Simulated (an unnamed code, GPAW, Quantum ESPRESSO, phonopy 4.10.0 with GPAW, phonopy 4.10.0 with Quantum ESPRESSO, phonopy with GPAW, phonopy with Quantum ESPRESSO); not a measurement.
# SiPb (F-43m): frozen phonons in the unit cell

Aim: the zone-centre modes of SiPb (F-43m) from the forces on displaced atoms, in more than one program.

Method: DFT PBE, scalar-relativistic, plane waves, JTH PAW pseudopotentials (first level), in Quantum ESPRESSO 7.5.

Most raw output is cut from this account.

The structure was built from a prototype and need not be the compound's stable phase.

### 1. Set-up

It takes space group F-43m (No. 216, cubic). The conventional cell has a = 5.916 Å, b = 5.916 Å, c = 5.916 Å, α = 90.00°, β = 90.00°, γ = 90.00°. Nearest to Pb lie 4 Si at 2.56 Å. Si has 4 Pb at 2.56 Å nearest. Farther neighbours are not listed.

Coordinates:

```cif
data_structure
_symmetry_space_group_name_H-M 'F-43m'
_symmetry_Int_Tables_number 216
_cell_length_a 5.9155
_cell_length_b 5.9155
_cell_length_c 5.9155
_cell_angle_alpha 90.000
_cell_angle_beta 90.000
_cell_angle_gamma 90.000
_cell_volume 207.01
loop_
_atom_site_label
_atom_site_type_symbol
_atom_site_symmetry_multiplicity
_atom_site_Wyckoff_symbol
_atom_site_fract_x
_atom_site_fract_y
_atom_site_fract_z
_atom_site_occupancy
Pb1 Pb 4 a 0.00000 0.00000 0.00000 1
Si1 Si 4 d 0.25000 0.25000 0.75000 1
```

### 2. A probe with smearing

A cheap run with smearing and empty bands tells whether the crystal has a gap, which sets the smearing width and the k meshes later on.

This step: DFT PBE, scalar-relativistic, plane waves, PAW (unnamed code).

Contents of input.yaml:

```yaml
crystal:
  lattice:
    - [0.0, 2.95777, 2.95777]
    - [2.95777, 0.0, 2.95777]
    - [2.95777, 2.95777, 0.0]
  atoms:
    - { symbol: Pb, position: [0.0, 0.0, 0.0] }
    - { symbol: Si, position: [0.25, 0.25, 0.25] }
kpoints:
  mp_grid: { grid: [6, 6, 6] }
hamiltonian:
  xc: pbe
scf:
  occupations: { method: gaussian, width: 0.1 }
output:
  forces: true
  stress: true
  eigenvalues: true
```

On the command line:

```sh
$ dft run input.yaml --threads 2 --pin off --max-ram 5120MiB --backend cpu --events-out ev --progress --plain --runs-dir out
```

Elapsed: 0.65 s, on 2 threads of Arm Neoverse V2, shared host; peak memory 0.29 GiB.

Numbers from this step:

```
pressure          : 11.50 GPa
volume per atom   : 25.88 Å³
gap on the k-mesh : 0 eV
```

No gap opens on this mesh, so smearing is kept; the start stands at 11 GPa.

### 3. Relaxing the cell, Quantum ESPRESSO PBE

A level has its own equilibrium cell, which is sought here; levels that aren't relaxed below take the first one's cell. Plane waves with JTH PAW potentials: the basis doesn't move with the atoms and converges with the cutoff.

This step: DFT PBE, scalar-relativistic, plane waves, JTH PAW pseudopotentials (Quantum ESPRESSO 7.5).

Contents of relax.py:

```python
import os
import numpy as np
from ase.io import read, write
from ase.calculators.espresso import Espresso, EspressoProfile
from ase.constraints import FixSymmetry
from ase.optimize import BFGS
from ase.filters import FrechetCellFilter

def calculator(label):
    return Espresso(profile=EspressoProfile(command='mpirun -n 2 pw.x -nk 2', pseudo_dir=os.path.abspath('pseudo')), directory=label,
                    pseudopotentials={'Pb': 'Pb.upf', 'Si': 'Si.upf'}, kpts=(10, 10, 10),
                    input_data=dict(ecutwfc=40.0, ecutrho=200.0, occupations='smearing', smearing='fd', degauss=0.00735, conv_thr=1e-10,
                                    mixing_beta=0.7, electron_maxstep=200, tprnfor=True, tstress=True))

atoms = read('POSCAR')
atoms.set_constraint(FixSymmetry(atoms, symprec=1e-3))
atoms.calc = calculator('relax')
opt = BFGS(FrechetCellFilter(atoms), trajectory='relax.traj')
if not opt.run(fmax=0.002, steps=80):
    raise RuntimeError('relaxation not converged')
print('cell', atoms.cell.cellpar().round(4), 'volume per atom', round(atoms.get_volume() / len(atoms), 4))
```

Contents of POSCAR:

```
Pb Si
 1.0000000000000000
     0.0000000000000000    2.9577700000000000    2.9577700000000000
     2.9577700000000000    0.0000000000000000    2.9577700000000000
     2.9577700000000000    2.9577700000000000    0.0000000000000000
 Pb  Si 
   1   1
Direct
  0.0000000000000000  0.0000000000000000 -0.0000000000000000
  0.2500000000000000  0.2500000000000000  0.2500000000000000
```

On the command line:

```sh
$ python relax.py
```

Step by step:

| step | energy less that of the first step (eV) | volume (Å³) |
| --- | --- | --- |
| 1 | 0.0000 | 51.75 |
| 2 | -0.1250 | 53.79 |
| 3 | -0.3048 | 60.11 |
| 4 | -0.3133 | 61.52 |
| 5 | -0.3140 | 61.81 |

| conventional cell, symmetrised | before | after | change |
| --- | --- | --- | --- |
| a (Å) | 5.916 | 6.276 | +6.1 % |
| b (Å) | 5.916 | 6.276 | +6.1 % |
| c (Å) | 5.916 | 6.276 | +6.1 % |
| volume (Å³/atom) | 25.88 | 30.90 | +19.4 % |

Final coordinates:

```xyz
2
Lattice="0.0000 3.1381 3.1381 3.1381 0.0000 3.1381 3.1381 3.1381 0.0000" Properties=species:S:1:pos:R:3 pbc="T T T"
Pb    0.0000    0.0000    0.0000
Si    1.5690    1.5690    1.5690
```

Worked out from the results:

* volume per atom: 30.90 Å³

The free energy falls by 157.0 meV an atom, and the optimiser's largest gradient, the cell's included, ends at 0.001 eV/Å.

### 4. Displaced cells, Quantum ESPRESSO PBE (own cell)

At the zone centre all cells move alike, so single atoms of the unit cell are moved, by 0.03 Å along the few directions that symmetry leaves unlike.

Contents of forces.py:

```python
import os
import numpy as np
from ase.io import read, write
from ase.calculators.espresso import Espresso, EspressoProfile
from glob import glob

def calculator(label):
    return Espresso(profile=EspressoProfile(command='mpirun -n 2 pw.x -nk 2', pseudo_dir=os.path.abspath('pseudo')), directory=label,
                    pseudopotentials={'Pb': 'Pb.upf', 'Si': 'Si.upf'}, kpts=(10, 10, 10),
                    input_data=dict(ecutwfc=40.0, ecutrho=200.0, occupations='smearing', smearing='fd', degauss=0.00735, conv_thr=1e-10,
                                    mixing_beta=0.7, electron_maxstep=200, tprnfor=True, tstress=False))

forces = []
for name in sorted(glob('POSCAR-*')):
    atoms = read(name, format='vasp')
    atoms.calc = calculator(name.replace('POSCAR', 'disp'))
    forces.append(atoms.get_forces())
    print(name, 'energy', round(atoms.get_potential_energy(), 6), 'eV  largest force', round(float(abs(forces[-1]).max()), 5), 'eV/A', flush=True)
np.save('forces.npy', np.array(forces))
```

Contents of POSCAR:

```
Pb Si
 1.0000000000000000
     0.0000000000000000    3.1380970999999973    3.1380970999999982
     3.1380970999999986    0.0000000000000000    3.1380970999999986
     3.1380970999999986    3.1380970999999978    0.0000000000000000
 Pb  Si 
   1   1
Direct
  0.0000000000000000  0.0000000000000000  0.0000000000000000
  0.2500000000000000  0.2500000000000000  0.2500000000000000
```

Contents of displace.py:

```python
import phonopy
from phonopy.interface.calculator import read_crystal_structure, write_supercells_with_displacements

cell, info = read_crystal_structure('POSCAR', interface_mode='vasp')
ph = phonopy.Phonopy(cell, supercell_matrix=[1, 1, 1], primitive_matrix='P')
ph.generate_displacements(distance=0.03)
write_supercells_with_displacements('vasp', ph.supercell, ph.supercells_with_displacements)
ph.save('phonopy_disp.yaml')
print(len(ph.supercells_with_displacements), 'displaced supercells of', len(ph.supercell), 'atoms')
```

On the command line:

```sh
$ python displace.py
$ python forces.py
```

The largest force component is 0.14 eV/Å.

### 5. From forces to phonons, Quantum ESPRESSO PBE (own cell)

Forces over shifts give the constants, symmetry fills in the rest, and the drift of the forces is removed so that the acoustic modes vanish at Γ.

Contents of phonons.py:

```python
import numpy as np
import phonopy

ph = phonopy.load('phonopy_disp.yaml', produce_fc=False, is_nac=False)
f = np.load('forces.npy')
ph.forces = f - f.mean(axis=1, keepdims=True)
ph.produce_force_constants()
ph.symmetrize_force_constants()
ph.run_qpoints([[0, 0, 0]])
print('THz', np.round(ph.qpoints.frequencies[0], 3))
ph.set_irreps([0, 0, 0], degeneracy_tolerance=0.05)
ph.show_irreps()
```

On the command line:

```sh
$ python phonons.py
```

Worked out from the results:

- highest optical zone-centre mode (no LO-TO term): 269.1 cm⁻¹
- lowest optical zone-centre mode: 269.1 cm⁻¹

No LO-TO term; unit eigenvectors of the mass-weighted matrix. The modes at Γ (shares of kinetic energy by element, %):

| mode | frequency (cm⁻¹) | symmetry | Pb % | Si % |
| --- | --- | --- | --- | --- |
| 1 | 0.0 | T2 | 88 | 12 |
| 2 | 0.0 | T2 | 88 | 12 |
| 3 | 0.0 | T2 | 88 | 12 |
| 4 | 269.1 | T2 | 12 | 88 |
| 5 | 269.1 | T2 | 12 | 88 |
| 6 | 269.1 | T2 | 12 | 88 |

Displacements in mode 4 (269.1 cm⁻¹), the largest set to 1:
```
Pb1  0.00  0.11 -0.14
Si2  0.00 -0.81  1.00
```

The lowest optical mode at Γ lies at 269 cm⁻¹.

### 6. Relaxing the cell, GPAW PBE

A level has its own equilibrium cell, which is sought here; levels that aren't relaxed below take the first one's cell. Plane waves don't move with the atoms and converge with the cutoff; the PAW setups add fixed atomic parts.

This step: DFT PBE, scalar-relativistic, plane waves, GPAW PAW setups (GPAW 26.7.0).

Contents of relax.py:

```python
import os
import numpy as np
from ase.io import read, write
from gpaw import GPAW, PW, FermiDirac
from ase.constraints import FixSymmetry
from ase.optimize import BFGS
from ase.filters import FrechetCellFilter

def calculator(label):
    return GPAW(mode=PW(500), xc='PBE', kpts={'size': (10, 10, 10), 'gamma': True}, occupations=FermiDirac(0.1),
                convergence={'forces': 1e-4, 'density': 1e-7}, maxiter=200, txt=label + '.txt')

atoms = read('POSCAR')
atoms.set_constraint(FixSymmetry(atoms, symprec=1e-3))
atoms.calc = calculator('relax')
opt = BFGS(FrechetCellFilter(atoms), trajectory='relax.traj')
if not opt.run(fmax=0.002, steps=80):
    raise RuntimeError('relaxation not converged')
print('cell', atoms.cell.cellpar().round(4), 'volume per atom', round(atoms.get_volume() / len(atoms), 4))
```

POSCAR is that of step 4.

On the command line:

```sh
$ mpirun -n 2 gpaw python relax.py
```

Step by step:

| step | energy less that of the first step (eV) | volume (Å³) |
| --- | --- | --- |
| 1 | 0.0000 | 61.81 |
| 2 | 0.0000 | 61.76 |
| 3 | 0.0001 | 61.53 |

| conventional cell, symmetrised | before | after | change |
| --- | --- | --- | --- |
| a (Å) | 6.276 | 6.267 | -0.1 % |
| b (Å) | 6.276 | 6.267 | -0.1 % |
| c (Å) | 6.276 | 6.267 | -0.1 % |
| volume (Å³/atom) | 30.90 | 30.77 | -0.4 % |

The relaxed structure:

```xyz
2
Lattice="0.0000 3.1335 3.1335 3.1335 0.0000 3.1335 3.1335 3.1335 0.0000" Properties=species:S:1:pos:R:3 pbc="T T T"
Pb    0.0000    0.0000    0.0000
Si    1.5668    1.5668    1.5668
```

Numbers from this step:

```yaml
volume_per_atom: 30.77 Å³
```

Its volume is 0.4 % below that of the first level.

### 7. Forces on displaced atoms, GPAW PBE (own cell)

Contents of forces.py:

```python
import os
import numpy as np
from ase.io import read, write
from gpaw import GPAW, PW, FermiDirac
from glob import glob
from ase.parallel import parprint, world

def calculator(label):
    return GPAW(mode=PW(500), xc='PBE', kpts={'size': (10, 10, 10), 'gamma': True}, occupations=FermiDirac(0.1),
                convergence={'forces': 1e-4, 'density': 1e-7}, maxiter=200, txt=label + '.txt')

forces = []
for name in sorted(glob('POSCAR-*')):
    atoms = read(name, format='vasp')
    atoms.calc = calculator(name.replace('POSCAR', 'disp'))
    forces.append(atoms.get_forces())
    parprint(name, 'energy', round(atoms.get_potential_energy(), 6), 'eV  largest force', round(float(abs(forces[-1]).max()), 5), 'eV/A', flush=True)
if world.rank == 0:
    np.save('forces.npy', np.array(forces))
```

Contents of POSCAR:

```
Pb Si
 1.0000000000000000
     0.0000000000000000    3.1335000000000006    3.1335000000000011
     3.1335000000000011    0.0000000000000000    3.1335000000000006
     3.1335000000000011    3.1335000000000011    0.0000000000000000
 Pb  Si 
   1   1
Direct
  0.0000000000000000  0.0000000000000000  0.0000000000000000
  0.2500000000000000  0.2500000000000000  0.2500000000000000
```

displace.py is that of step 4.

On the command line:

```sh
$ python displace.py
$ mpirun -n 2 gpaw python forces.py
```

The largest force component is 0.14 eV/Å.

### 8. From forces to phonons, GPAW PBE (own cell)

phonons.py is that of step 5.

On the command line:

```sh
$ python phonons.py
```

Numbers from this step:

```
highest optical zone-centre mode (no LO-TO term) : 271.4 cm⁻¹
lowest optical zone-centre mode                  : 271.4 cm⁻¹
```

No LO-TO term; unit eigenvectors of the mass-weighted matrix. Modes at Γ, with each element's share of the kinetic energy:

| mode | frequency (cm⁻¹) | symmetry | Pb % | Si % |
| --- | --- | --- | --- | --- |
| 1 | 0.0 | T2 | 88 | 12 |
| 2 | 0.0 | T2 | 88 | 12 |
| 3 | 0.0 | T2 | 88 | 12 |
| 4 | 271.4 | T2 | 12 | 88 |
| 5 | 271.4 | T2 | 12 | 88 |
| 6 | 271.4 | T2 | 12 | 88 |

The highest optical mode goes from 269.1 cm⁻¹ in the first level to 271.4 cm⁻¹, in a cell 0.4 % smaller, which alone would push it that way.

### 9. Side by side: Quantum ESPRESSO PBE JTH PAW 40 (own cell) and GPAW PBE 500 (own cell)

Modes are matched by rank at each shared wavevector, so modes of unlike symmetry can be paired where their order differs.

Numbers from this step:

```yaml
root_mean_square_difference: 2.29 cm⁻¹
largest_difference: 2.29 cm⁻¹
```

Mode numbers are those of the first run; the acoustic modes at Γ are left out. Frequencies side by side, by row:

| q (reciprocal lattice) | mode | Quantum ESPRESSO PBE JTH PAW 40 (own cell) (cm⁻¹) | GPAW PBE 500 (own cell) (cm⁻¹) |
| --- | --- | --- | --- |
| 0 0 0 | 4 | 269.1 | 271.4 |
| 0 0 0 | 5 | 269.1 | 271.4 |
| 0 0 0 | 6 | 269.1 | 271.4 |

The largest difference on the solved modes is 2.3 cm⁻¹, 0.85 % of the first level's highest frequency.

### 10. Forces on displaced atoms, GPAW PBE dzp

Atomic orbitals (dzp) on a grid make a smaller and less complete basis than plane waves.

This step: DFT PBE, scalar-relativistic, numerical atomic orbitals (dzp), GPAW PAW setups (GPAW 26.7.0).

forces.py: that of step 7 with these lines changed.

```diff
@@ -3,3 +3,3 @@
 from ase.io import read, write
-from gpaw import GPAW, PW, FermiDirac
+from gpaw import GPAW, FermiDirac
 from glob import glob
@@ -8,4 +8,4 @@
 def calculator(label):
-    return GPAW(mode=PW(500), xc='PBE', kpts={'size': (10, 10, 10), 'gamma': True}, occupations=FermiDirac(0.1),
-                convergence={'forces': 1e-4, 'density': 1e-7}, maxiter=200, txt=label + '.txt')
+    return GPAW(mode='lcao', basis='dzp', h=0.18, xc='PBE', kpts={'size': (10, 10, 10), 'gamma': True},
+                occupations=FermiDirac(0.1), convergence={'density': 1e-7}, maxiter=200, txt=label + '.txt')
```

Contents of POSCAR:

```
Pb Si
 1.0000000000000000
     0.0000000000000000    3.1380970999999973    3.1380970999999982
     3.1380970999999986    0.0000000000000000    3.1380970999999986
     3.1380970999999986    3.1380970999999978    0.0000000000000000
 Pb  Si 
   1   1
Direct
  0.0000000000000000  0.0000000000000000  0.0000000000000000
  0.2500000000000000  0.2500000000000000  0.2500000000000000
```

displace.py is that of step 7.

On the command line:

```sh
$ python displace.py
$ mpirun -n 2 gpaw python forces.py
```

The largest force component is 0.16 eV/Å.

### 11. From forces to phonons, GPAW PBE dzp

phonons.py is that of step 8.

On the command line:

```sh
$ python phonons.py
```

Worked out from the results:

* highest optical zone-centre mode (no LO-TO term): 281.2 cm⁻¹
* lowest optical zone-centre mode: 281.2 cm⁻¹

No LO-TO term; unit eigenvectors of the mass-weighted matrix. Modes at Γ, with each element's share of the kinetic energy:

| mode | frequency (cm⁻¹) | symmetry | Pb % | Si % |
| --- | --- | --- | --- | --- |
| 1 | 0.0 | T2 | 88 | 12 |
| 2 | 0.0 | T2 | 88 | 12 |
| 3 | 0.0 | T2 | 88 | 12 |
| 4 | 281.2 | T2 | 12 | 88 |
| 5 | 281.2 | T2 | 12 | 88 |
| 6 | 281.2 | T2 | 12 | 88 |

The highest optical mode goes from 269 cm⁻¹ in the first level to 281 cm⁻¹ in the same cell.

### 12. Side by side: Quantum ESPRESSO PBE JTH PAW 40 (own cell) and GPAW PBE dzp

Worked out from the results:

| Property | Result |
| --- | --- |
| root-mean-square difference | 12.1 cm⁻¹ |
| largest difference | 12.1 cm⁻¹ |

Optical modes, paired by symmetry label. Frequencies side by side, by row:

| q (reciprocal lattice) | mode | Quantum ESPRESSO PBE JTH PAW 40 (own cell) (cm⁻¹) | GPAW PBE dzp (cm⁻¹) |
| --- | --- | --- | --- |
| 0 0 0 | 4 | 269.1 | 281.2 |
| 0 0 0 | 5 | 269.1 | 281.2 |
| 0 0 0 | 6 | 269.1 | 281.2 |

The largest difference on the solved modes is 12.1 cm⁻¹, 4.5 % of the first level's highest frequency, on a mode that goes from 269 to 281 cm⁻¹.

### 13. Displaced cells: a cutoff far too low

One setting is spoiled on purpose, to see what the program and the frequencies make of it.

This step: DFT PBE, scalar-relativistic, plane waves, GPAW PAW setups (GPAW 26.7.0).

forces.py: that of step 10 with these lines changed.

```diff
@@ -3,3 +3,3 @@
 from ase.io import read, write
-from gpaw import GPAW, FermiDirac
+from gpaw import GPAW, PW, FermiDirac
 from glob import glob
@@ -8,4 +8,4 @@
 def calculator(label):
-    return GPAW(mode='lcao', basis='dzp', h=0.18, xc='PBE', kpts={'size': (10, 10, 10), 'gamma': True},
-                occupations=FermiDirac(0.1), convergence={'density': 1e-7}, maxiter=200, txt=label + '.txt')
+    return GPAW(mode=PW(120), xc='PBE', kpts={'size': (10, 10, 10), 'gamma': True}, occupations=FermiDirac(0.1),
+                convergence={'forces': 1e-4, 'density': 1e-7}, maxiter=200, txt=label + '.txt')
```

POSCAR is that of step 10.

displace.py is that of step 10.

On the command line:

```sh
$ python displace.py
$ mpirun -n 2 gpaw python forces.py
```

The program raised no error, yet the settings are not those of a careful run.

The fault: a cutoff far too low.

The basis can't describe the potentials; the cutoff belongs at or above the value recommended for the files.

### 14. From forces to phonons: a cutoff far too low

phonons.py is that of step 11.

On the command line:

```sh
$ python phonons.py
```

The program raised no error, yet the settings are not those of a careful run.

The fault: a cutoff far too low; the solved modes run from 272 to 272 cm⁻¹, where the sound run of this level has 271 to 271 cm⁻¹, in its own cell.

The basis can't describe the potentials; the cutoff belongs at or above the value recommended for the files.

### 15. The ladder

Results are set side by side.

Optical modes at the zone centre, no LO-TO term. Levels:

| level | volume (Å³/atom) | highest (cm⁻¹) | median (cm⁻¹) | lowest optical (cm⁻¹) | imaginary modes |
| --- | --- | --- | --- | --- | --- |
| Quantum ESPRESSO PBE JTH PAW 40 (own cell) | 30.9 | 269.1 | 269.1 | 269.1 | 0 |
| GPAW PBE 500 (own cell) | 30.77 | 271.4 | 271.4 | 271.4 | 0 |
| GPAW PBE dzp | 30.9 | 281.2 | 281.2 | 281.2 | 0 |

The highest mode spans 269.1 to 281.2 cm⁻¹ over the rows.

### 16. Outcome

```
space group after relaxation                                                : F-43m
highest and lowest optical mode, Quantum ESPRESSO PBE JTH PAW 40 (own cell) : 269 and 269 cm⁻¹
highest and lowest optical mode, GPAW PBE 500 (own cell)                    : 271 and 271 cm⁻¹
highest and lowest optical mode, GPAW PBE dzp                               : 281 and 281 cm⁻¹
highest optical zone-centre mode (no LO-TO term) (first level)              : 269.1 cm⁻¹
```

**Reading.** With Quantum ESPRESSO PBE the optical modes of SiPb at the zone centre lie at 269 cm⁻¹, so it is stable at Γ. In the first level's cell, GPAW PBE dzp misses Quantum ESPRESSO PBE JTH PAW 40 by 4.5 % of its highest frequency (root mean square). Each in its own relaxed cell, GPAW PBE 500 misses Quantum ESPRESSO PBE JTH PAW 40 by 0.85 % of its highest frequency (root mean square). GPAW PBE 500 (own cell) and GPAW PBE dzp stand 3.6 % apart by the same measure. Where modes are paired by rank, a crossing of modes can hide larger changes than these shares show. No row of the table has an imaginary mode at the zone centre; other wavevectors were not solved. These are harmonic frequencies at zero temperature: anharmonic shifts and linewidths and thermal expansion are left out. Spin-orbit coupling is left out, which can matter for the heavy elements here. In a metal the frequencies hang on the k mesh and the smearing, most of all near Kohn anomalies. The structure is a hypothetical one, built on a prototype. The electrons are smeared by 0.1 eV in the forces, which acts like an electron temperature; in a metal or semimetal, modes can move by several per cent with it and with the k mesh.

[Host names and launcher messages were left out of these logs when they were recorded.]

[Logs are printed without paths, hosts, clocks, repeated set-up lines and the standing remarks that a program may print on its own settings, such as how far it seeks lower states.]

[Hosts, paths, dates, database ids (printed as entryN), source tags and the programs' standing remarks are cut or masked in the printed files.]
